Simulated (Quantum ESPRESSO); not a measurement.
# Thickness dependence of 1T-HfTe2, part 5 of 7

Wanted: polarisability and band edges of 1T-HfTe2, layer by layer.

Quantum ESPRESSO 7.5; plane-wave DFT, PBE, GBRV ultrasoft pseudopotentials.

So far. Step 7 (Electrostatic potential, 1 layer): The slope in the vacuum is 0.100 eV/Å for an applied 0.10 V/Å, as it should be. Step 8 (Bands along a path, 1 layer: no field): By band count these two levels touch or overlap: there is no gap, and they are no band edges.

## (10) Relaxing cell and ions, 2 layers

Level of this step: plane-wave DFT, PBE-D3(BJ), GBRV ultrasoft pseudopotentials (Quantum ESPRESSO 7.5).

System of this step: 1T-HfTe2, 2 layers, AA stacking. The cell holds 6 atoms: 4 Te and 2 Hf. Its edges and angles: a = 3.970 Å, b = 3.970 Å, c = 27.886 Å, α = 90.0°, β = 90.0°, γ = 120.0°. It derives from HfTe2. Vacuum lies along c.

File n2.relax.in:

```
&control
  prefix = 'n2.relax'
  outdir = './out'
  pseudo_dir = './pseudo'
  nstep = 50
  forc_conv_thr = 0.0004
  calculation = 'vc-relax'
  etot_conv_thr = 1e-06
/
&system
  ibrav = 0
  nat = 6
  ntyp = 2
  ecutwfc = 50
  ecutrho = 250
  vdw_corr = 'grimme-d3'
  dftd3_version = 4
  occupations = 'smearing'
  smearing = 'fd'
  degauss = 0.004
/
&electrons
  conv_thr = 1e-09
  mixing_beta = 0.4
  electron_maxstep = 120
  mixing_mode = 'plain'
/
&ions
/
&cell
  cell_dofree = '2Dxy'
  press_conv_thr = 0.3
/
ATOMIC_SPECIES
  Te  127.6000  te_pbe_v1.uspp.F.UPF
  Hf  178.4900  hf_pbe_v1.uspp.F.UPF
CELL_PARAMETERS angstrom
  3.97000000000000 0.00000000000000 0.00000000000000
  -1.98500000000000 3.43812085302422 0.00000000000000
  0.00000000000000 0.00000000000000 27.88629465988942
ATOMIC_POSITIONS crystal
  Te  0.666666666667 0.333333333333 0.304809229898
  Hf  0.000000000000 0.000000000000 0.372820189694
  Te  0.333333333333 0.666666666667 0.440831149490
  Te  0.666666666667 0.333333333333 0.559168850510
  Hf  0.000000000000 0.000000000000 0.627179810306
  Te  0.333333333333 0.666666666667 0.695190770102
K_POINTS automatic
  6 6 1 0 0 0
```

Started as:

```
$ OMP_NUM_THREADS=1 mpirun -n 4 pw.x -nk 2 -in n2.relax.in > n2.relax.out
```

Log:

```text
[banner, memory and clock lines left out]
Program PWSCF v.7.5 starts

          URL

     Message from routine setup:
     using ibrav=0 with symmetry is DISCOURAGED, use correct ibrav instead

     bravais-lattice index     =            0
     lattice parameter (alat)  =       7.5022  a.u.
     unit-cell volume          =    2568.6153 (a.u.)^3
     number of atoms/cell      =            6
     number of atomic types    =            2
     number of electrons       =        48.00
     number of Kohn-Sham states=           29
     kinetic-energy cutoff     =      50.0000  Ry
     charge density cutoff     =     250.0000  Ry
     scf convergence threshold =      1.0E-09
     mixing beta               =       0.4000
     number of iterations used =            8  plain     mixing
     energy convergence thresh.=      1.0E-06
     force convergence thresh. =      4.0E-04
     press convergence thresh. =      3.0E-01
     Exchange-correlation= SLA  PW   PBE  PBE
                           (   1   4   3   4   0   0   0)
     nstep                     =           50

     celldm(1)=   7.502213  celldm(2)=   0.000000  celldm(3)=   0.000000
     celldm(4)=   0.000000  celldm(5)=   0.000000  celldm(6)=   0.000000

     crystal axes: (cart. coord. in units of alat)
               a(1) = (   1.000000   0.000000   0.000000 )
               a(2) = (  -0.500000   0.866025   0.000000 )
               a(3) = (   0.000000   0.000000   7.024256 )

     reciprocal axes: (cart. coord. in units 2 pi/alat)
               b(1) = (  1.000000  0.577350 -0.000000 )
               b(2) = (  0.000000  1.154701  0.000000 )
               b(3) = (  0.000000 -0.000000  0.142364 )

     PseudoPot. # 1 for Te read from file:
     ./pseudo/te_pbe_v1.uspp.F.UPF
     Pseudo is Ultrasoft + core correction, Zval =  6.0
     Generated by new atomic code, or converted to UPF format
     Using radial grid of  891 points,  5 beta functions with:
                l(1) =   0
                l(2) =   0
                l(3) =   1
                l(4) =   1
                l(5) =   2
     Q(r) pseudized with  6 coefficients,  rinner =    1.800   1.800   1.800
                                                       1.800   1.800

     PseudoPot. # 2 for Hf read from file:
     ./pseudo/hf_pbe_v1.uspp.F.UPF
     Pseudo is Ultrasoft + core correction, Zval = 12.0
     Generated by new atomic code, or converted to UPF format
     Using radial grid of  921 points,  8 beta functions with:
                l(1) =   0
                l(2) =   0
                l(3) =   0
                l(4) =   1
                l(5) =   1
                l(6) =   2
                l(7) =   2
                l(8) =   3
     Q(r) pseudized with  6 coefficients,  rinner =    1.200   1.200   1.200
                                                       1.200   1.200   1.200
                                                       1.200

     atomic species   valence    mass     pseudopotential
     Te                6.00   127.60000     Te( 1.00)
     Hf               12.00   178.49000     Hf( 1.00)

     12 Sym. Ops., with inversion, found

   Cartesian axes

     site n.     atom                  positions (alat units)
         1        Te     tau(   1) = (   0.5000000   0.2886751   2.1410579  )
         2        Hf     tau(   2) = (   0.0000000   0.0000000   2.6187843  )
         3        Te     tau(   3) = (  -0.0000000   0.5773503   3.0965107  )
         4        Te     tau(   4) = (   0.5000000   0.2886751   3.9277449  )
         5        Hf     tau(   5) = (   0.0000000   0.0000000   4.4054713  )
         6        Te     tau(   6) = (  -0.0000000   0.5773503   4.8831976  )

     DFT-D3 Dispersion Correction (3-body terms):
       Reference C6 values for interpolation:

         atom   Coordination number   C6
         Te         0.000           851.07
         Te         0.981           850.20
         Te         1.964           837.16
         Hf         0.000          2882.48
         Hf         1.925          1560.77
         Hf         3.884           841.95

       Values used:

         atom   Coordination number  R0_AB[au]  C6      C8
         Te         3.235            3.676    837.16  84978.06
         Hf         6.986            4.011    841.95 170130.07
         Te         3.399            3.676    837.16  84978.06
         Te         3.399            3.676    837.16  84978.06
         Hf         6.986            4.011    841.95 170130.07
         Te         3.235            3.676    837.16  84978.06

         Molecular C6 ( Ry / a.u.^6 ) =     30188.43

     number of k points=     7  Fermi-Dirac smearing, width (Ry)=  0.0040
                       cart. coord. in units 2pi/alat
        k(    1) = (   0.0000000   0.0000000   0.0000000), wk =   0.0555556
        k(    2) = (   0.0000000   0.1924501   0.0000000), wk =   0.3333333
        k(    3) = (   0.0000000   0.3849002   0.0000000), wk =   0.3333333
        k(    4) = (   0.0000000  -0.5773503   0.0000000), wk =   0.1666667
        k(    5) = (   0.1666667   0.2886751   0.0000000), wk =   0.3333333
        k(    6) = (   0.1666667   0.4811252   0.0000000), wk =   0.6666667
        k(    7) = (   0.3333333   0.5773503   0.0000000), wk =   0.1111111

     Dense  grid:   171247 G-vectors     FFT dimensions: (  40,  40, 270)

     Smooth grid:   122661 G-vectors     FFT dimensions: (  36,  36, 240)

     Check: negative core charge=   -0.000003

     Initial potential from superposition of free atoms

     starting charge      43.9991, renormalised to      48.0000

     negative rho (up, down):  2.405E-01 0.000E+00
     Starting wfcs are   42 randomized atomic wfcs

     per-process dynamical memory:   104.3 Mb

     Self-consistent Calculation

     iteration #  1     ecut=    50.00 Ry     beta= 0.40
     Davidson diagonalization with overlap
     ethr =  1.00E-02,  avg # of iterations =  2.1

     negative rho (up, down):  2.324E-01 0.000E+00

     total energy              =    -424.30281915 Ry
     estimated scf accuracy    <       2.37259227 Ry

     iteration #  2     ecut=    50.00 Ry     beta= 0.40
     Davidson diagonalization with overlap
     ethr =  4.94E-03,  avg # of iterations =  2.0

     negative rho (up, down):  2.303E-01 0.000E+00

     total energy              =    -424.28863266 Ry
     estimated scf accuracy    <       0.34329056 Ry

     iteration #  3     ecut=    50.00 Ry     beta= 0.40
     Davidson diagonalization with overlap
     ethr =  7.15E-04,  avg # of iterations =  5.0

     negative rho (up, down):  2.306E-01 0.000E+00

     total energy              =    -424.38848449 Ry
[...]
NEW-OLD atomic charge density approx. for the potential
     New effective cutoffs (rho, wfc):  255.98   51.28

     Check: negative core charge=   -0.000003

     negative rho (up, down):  2.313E-01 0.000E+00

     per-process dynamical memory:   125.5 Mb

     Self-consistent Calculation

     iteration #  1     ecut=    50.00 Ry     beta= 0.40
     Davidson diagonalization with overlap
     ethr =  1.00E-06,  avg # of iterations = 13.4

     negative rho (up, down):  2.315E-01 0.000E+00

     total energy              =    -424.27376361 Ry
     estimated scf accuracy    <       0.32250250 Ry

     iteration #  2     ecut=    50.00 Ry     beta= 0.40
     Davidson diagonalization with overlap
     ethr =  6.72E-04,  avg # of iterations =  4.0

     negative rho (up, down):  2.314E-01 0.000E+00

     total energy              =    -424.17744496 Ry
     estimated scf accuracy    <       3.28464577 Ry

     iteration #  3     ecut=    50.00 Ry     beta= 0.40
     Davidson diagonalization with overlap
     ethr =  6.72E-04,  avg # of iterations =  3.7

     negative rho (up, down):  2.315E-01 0.000E+00

     total energy              =    -424.43961849 Ry
     estimated scf accuracy    <       0.02374049 Ry

     iteration #  4     ecut=    50.00 Ry     beta= 0.40
     Davidson diagonalization with overlap
     ethr =  4.95E-05,  avg # of iterations =  4.6

     negative rho (up, down):  2.318E-01 0.000E+00

     total energy              =    -424.44398042 Ry
     estimated scf accuracy    <       0.00151814 Ry

     iteration #  5     ecut=    50.00 Ry     beta= 0.40
     Davidson diagonalization with overlap
     ethr =  3.16E-06,  avg # of iterations =  6.0

     negative rho (up, down):  2.322E-01 0.000E+00

     total energy              =    -424.44447688 Ry
     estimated scf accuracy    <       0.00013854 Ry

     iteration #  6     ecut=    50.00 Ry     beta= 0.40
     Davidson diagonalization with overlap
     ethr =  2.89E-07,  avg # of iterations =  4.6

     negative rho (up, down):  2.322E-01 0.000E+00

     total energy              =    -424.44450722 Ry
     estimated scf accuracy    <       0.00010830 Ry

     iteration #  7     ecut=    50.00 Ry     beta= 0.40
     Davidson diagonalization with overlap
     ethr =  2.26E-07,  avg # of iterations =  2.3

     negative rho (up, down):  2.323E-01 0.000E+00

     total energy              =    -424.44451370 Ry
     estimated scf accuracy    <       0.00005167 Ry

     iteration #  8     ecut=    50.00 Ry     beta= 0.40
     Davidson diagonalization with overlap
     ethr =  1.08E-07,  avg # of iterations =  2.1

     negative rho (up, down):  2.323E-01 0.000E+00

     total energy              =    -424.44451961 Ry
     estimated scf accuracy    <       0.00000363 Ry

     iteration #  9     ecut=    50.00 Ry     beta= 0.40
     Davidson diagonalization with overlap
     ethr =  7.56E-09,  avg # of iterations =  3.6

     negative rho (up, down):  2.323E-01 0.000E+00

     total energy              =    -424.44452012 Ry
     estimated scf accuracy    <       0.00000037 Ry

     iteration # 10     ecut=    50.00 Ry     beta= 0.40
     Davidson diagonalization with overlap
     ethr =  7.74E-10,  avg # of iterations =  4.7

     negative rho (up, down):  2.323E-01 0.000E+00

     total energy              =    -424.44452020 Ry
     estimated scf accuracy    <       0.00000112 Ry

     iteration # 11     ecut=    50.00 Ry     beta= 0.40
     Davidson diagonalization with overlap
     ethr =  7.74E-10,  avg # of iterations =  3.0

     negative rho (up, down):  2.323E-01 0.000E+00

     total energy              =    -424.44452032 Ry
     estimated scf accuracy    <       0.00000005 Ry

     iteration # 12     ecut=    50.00 Ry     beta= 0.40
     Davidson diagonalization with overlap
     ethr =  1.07E-10,  avg # of iterations =  4.1

     negative rho (up, down):  2.323E-01 0.000E+00

     total energy              =    -424.44452033 Ry
     estimated scf accuracy    <       0.00000003 Ry

     iteration # 13     ecut=    50.00 Ry     beta= 0.40
     Davidson diagonalization with overlap
     ethr =  5.38E-11,  avg # of iterations =  2.3

     negative rho (up, down):  2.323E-01 0.000E+00

     total energy              =    -424.44452033 Ry
     estimated scf accuracy    <          2.6E-09 Ry

     iteration # 14     ecut=    50.00 Ry     beta= 0.40
     Davidson diagonalization with overlap
     ethr =  5.39E-12,  avg # of iterations =  4.0

     negative rho (up, down):  2.323E-01 0.000E+00

     End of self-consistent calculation

          k = 0.0000 0.0000 0.0000 ( 15449 PWs)   bands (ev):

   -61.4308 -61.4308 -30.0253 -30.0253 -30.0224 -30.0224 -30.0224 -30.0224
   -10.6904 -10.4662  -9.7378  -9.4642  -3.5620  -2.7909  -0.6040  -0.4780
    -0.4780  -0.4419  -0.4419   0.6410   1.8097   1.8097   1.9401   1.9401
     2.3159   2.4685   2.4685   2.4838   2.4838

          k =-0.0000 0.1949 0.0000 ( 15375 PWs)   bands (ev):

   -61.4303 -61.4303 -30.0414 -30.0414 -30.0268 -30.0268 -30.0214 -30.0214
   -10.4091 -10.1859  -9.6053  -9.3673  -3.2206  -2.5141  -1.5358  -1.1773
    -0.4449  -0.3749  -0.2472  -0.0670   0.1129   0.7899   0.9453   1.0852
     2.1311   2.2481   3.0974   3.2867   3.3397

          k =-0.0000 0.3898 0.0000 ( 15318 PWs)   bands (ev):

   -61.4294 -61.4294 -30.0791 -30.0791 -30.0357 -30.0357 -30.0135 -30.0135
    -9.7362  -9.5342  -9.2853  -9.1507  -2.9323  -2.6512  -2.4332  -1.9398
    -1.7643  -1.2003  -0.5925  -0.4667  -0.3918   0.2160   0.4386   0.6166
     1.5401   1.6730   3.6937   3.8031   3.8771

          k = 0.0000-0.5847 0.0000 ( 15290 PWs)   bands (ev):

   -61.4289 -61.4289 -30.0978 -30.0978 -30.0402 -30.0402 -30.0095 -30.0095
    -9.3354  -9.2214  -9.0249  -8.9639  -3.6501  -3.6143  -2.5351  -2.1706
    -1.2726  -1.2118  -0.7583  -0.7226  -0.6179  -0.0811   0.3662   0.5801
     1.3508   1.4787   4.0965   4.0989   4.1831

          k = 0.1688 0.2924 0.0000 ( 15335 PWs)   bands (ev):

   -61.4296 -61.4296 -30.0661 -30.0661 -30.0372 -30.0372 -30.0154 -30.0154
    -9.9219  -9.7074  -9.3802  -9.2140  -2.6860  -2.3476  -2.0644  -1.7663
    -1.5195  -1.2317  -0.6228  -0.5001  -0.2837  -0.2609   0.1666   0.4770
     2.4388   2.5905   2.9390   3.1444   3.9372

          k = 0.1688 0.4873 0.0000 ( 15314 PWs)   bands (ev):

   -61.4289 -61.4289 -30.0881 -30.0881 -30.0500 -30.0500 -30.0095 -30.0095
    -9.3263  -9.1724  -9.0695  -9.0211  -3.2037  -3.1143  -2.4442  -2.1306
    -1.3812  -1.1794  -1.1478  -0.9604  -0.7974  -0.7053  -0.4303  -0.2156
     2.3131   2.5865   3.4869   3.7383   4.1430

          k = 0.3376 0.5847 0.0000 ( 15336 PWs)   bands (ev):

   -61.4287 -61.4287 -30.0749 -30.0749 -30.0748 -30.0748 -30.0076 -30.0076
    -9.0528  -9.0528  -8.9400  -8.9400  -2.9096  -2.7012  -2.4038  -2.4038
    -2.1527  -2.1527  -1.3260  -0.9664  -0.8853  -0.8853  -0.6465  -0.6465
     3.1321   3.1986   3.3605   3.3606   3.7454

     the Fermi energy is     1.4281 ev

!    total energy              =    -424.44452033 Ry
     estimated scf accuracy    <          5.0E-11 Ry
     smearing contrib. (-TS)   =      -0.00130056 Ry
     internal energy E=F+TS    =    -424.44321977 Ry

     The total energy is F=E-TS. E is the sum of the following terms:
     one-electron contribution =   -1686.80473767 Ry
     hartree contribution      =     846.87282597 Ry
     xc contribution           =    -209.22644996 Ry
     ewald contribution        =     624.87073786 Ry
     DFT-D3 Dispersion         =      -0.15559598 Ry

     convergence has been achieved in  14 iterations

     negative rho (up, down):  2.323E-01 0.000E+00

     Forces acting on atoms (cartesian axes, Ry/au):

     atom    1 type  1   force =    -0.00000000   -0.00000000    0.00563809
     atom    2 type  2   force =    -0.00000000    0.00000000    0.00206664
     atom    3 type  1   force =     0.00000000    0.00000000   -0.00560255
     atom    4 type  1   force =     0.00000000    0.00000000    0.00560255
     atom    5 type  2   force =     0.00000000    0.00000000   -0.00206664
     atom    6 type
```

The job ended after 18 min (4 MPI ranks of Arm Neoverse V1, shared host; peak memory 1.6 GiB).

The steps of the relaxation:

| step | energy less that of the first step (eV) | largest force (eV/Å) | volume (Å³) |
| --- | --- | --- | --- |
| 1 | 0.0000 | 1.1102 | 380.63 |
| 2 | -0.1189 | 0.8966 | 377.93 |
| 3 | -0.2176 | 0.6500 | 374.97 |
| 4 | -0.2997 | 0.2567 | 370.62 |
| 5 | -0.3105 | 0.0673 | 368.32 |
| 6 | -0.3108 | 0.0532 | 368.46 |
| 7 | -0.3113 | 0.0526 | 368.56 |
| 8 | -0.3120 | 0.0605 | 368.68 |
| 9 | -0.3131 | 0.0690 | 368.82 |
| 10 | -0.3148 | 0.0787 | 369.00 |
| 11 | -0.3174 | 0.0899 | 369.23 |
| 12 | -0.3211 | 0.1033 | 369.53 |
| 13 | -0.3264 | 0.1185 | 369.93 |
| 14 | -0.3333 | 0.1344 | 370.45 |
| 15 | -0.3409 | 0.1450 | 371.08 |
| 16 | -0.3445 | 0.1781 | 371.43 |
| 17 | -0.3466 | 0.1413 | 371.12 |
| 18 | -0.3487 | 0.0941 | 370.71 |
| 19 | -0.3501 | 0.0333 | 370.17 |
| 20 | -0.3504 | 0.0047 | 369.80 |
| 21 | -0.3504 | 0.0045 | 369.78 |
| 22 | -0.3525 | 0.0043 | 369.78 |

| cell as run | before | after | change |
| --- | --- | --- | --- |
| a (Å) | 3.970 | 3.913 | -1.4 % |
| b (Å) | 3.970 | 3.913 | -1.4 % |

The atoms that moved most (Å, along periodic axes as changes of fractional coordinates times the final cell, across vacuum about the mean position):

| atom | dx | dy | dz | length |
| --- | --- | --- | --- | --- |
| Te6 | 0.000 | 0.000 | -0.332 | 0.332 |
| Te1 | 0.000 | 0.000 | 0.332 | 0.332 |
| Hf5 | 0.000 | 0.000 | -0.229 | 0.229 |
| Hf2 | 0.000 | 0.000 | 0.229 | 0.229 |
| Te3 | 0.000 | 0.000 | 0.113 | 0.113 |
| Te4 | 0.000 | 0.000 | -0.113 | 0.113 |

The relaxed structure:

```xyz
6
Lattice="3.9130 0.0000 0.0000 -1.9565 3.3887 0.0000 0.0000 0.0000 27.8863" Properties=species:S:1:pos:R:3
Te    1.9565    1.1296    8.8325
Hf    0.0000    0.0000   10.6252
Te    0.0000    2.2592   12.4062
Te    1.9565    1.1296   15.4801
Hf    0.0000    0.0000   17.2611
Te    0.0000    2.2592   19.0538
```

 The last row is no step: it is a fresh SCF in the final cell with a new plane-wave basis, -2 meV from the row before.

This step gave:

```
free energy             : -5774.8736 eV
energy at zero smearing : -5774.8647 eV
Fermi energy            : 1.444 eV
```

(Part 5 of 7 ends here.)

[Logs are printed without paths, hosts, clocks, repeated set-up lines and the standing remarks that a program may print on its own settings, such as how far it seeks lower states.]

[Hosts, paths, dates, database ids (printed as entryN), source tags and the programs' standing remarks are cut or masked in the printed files.]

[Maps of the electrostatic potential energy from the unnamed code leave out the sawtooth potential of an applied field or a dipole correction, so their vacuum need not be flat; planar profiles and work functions include it.]
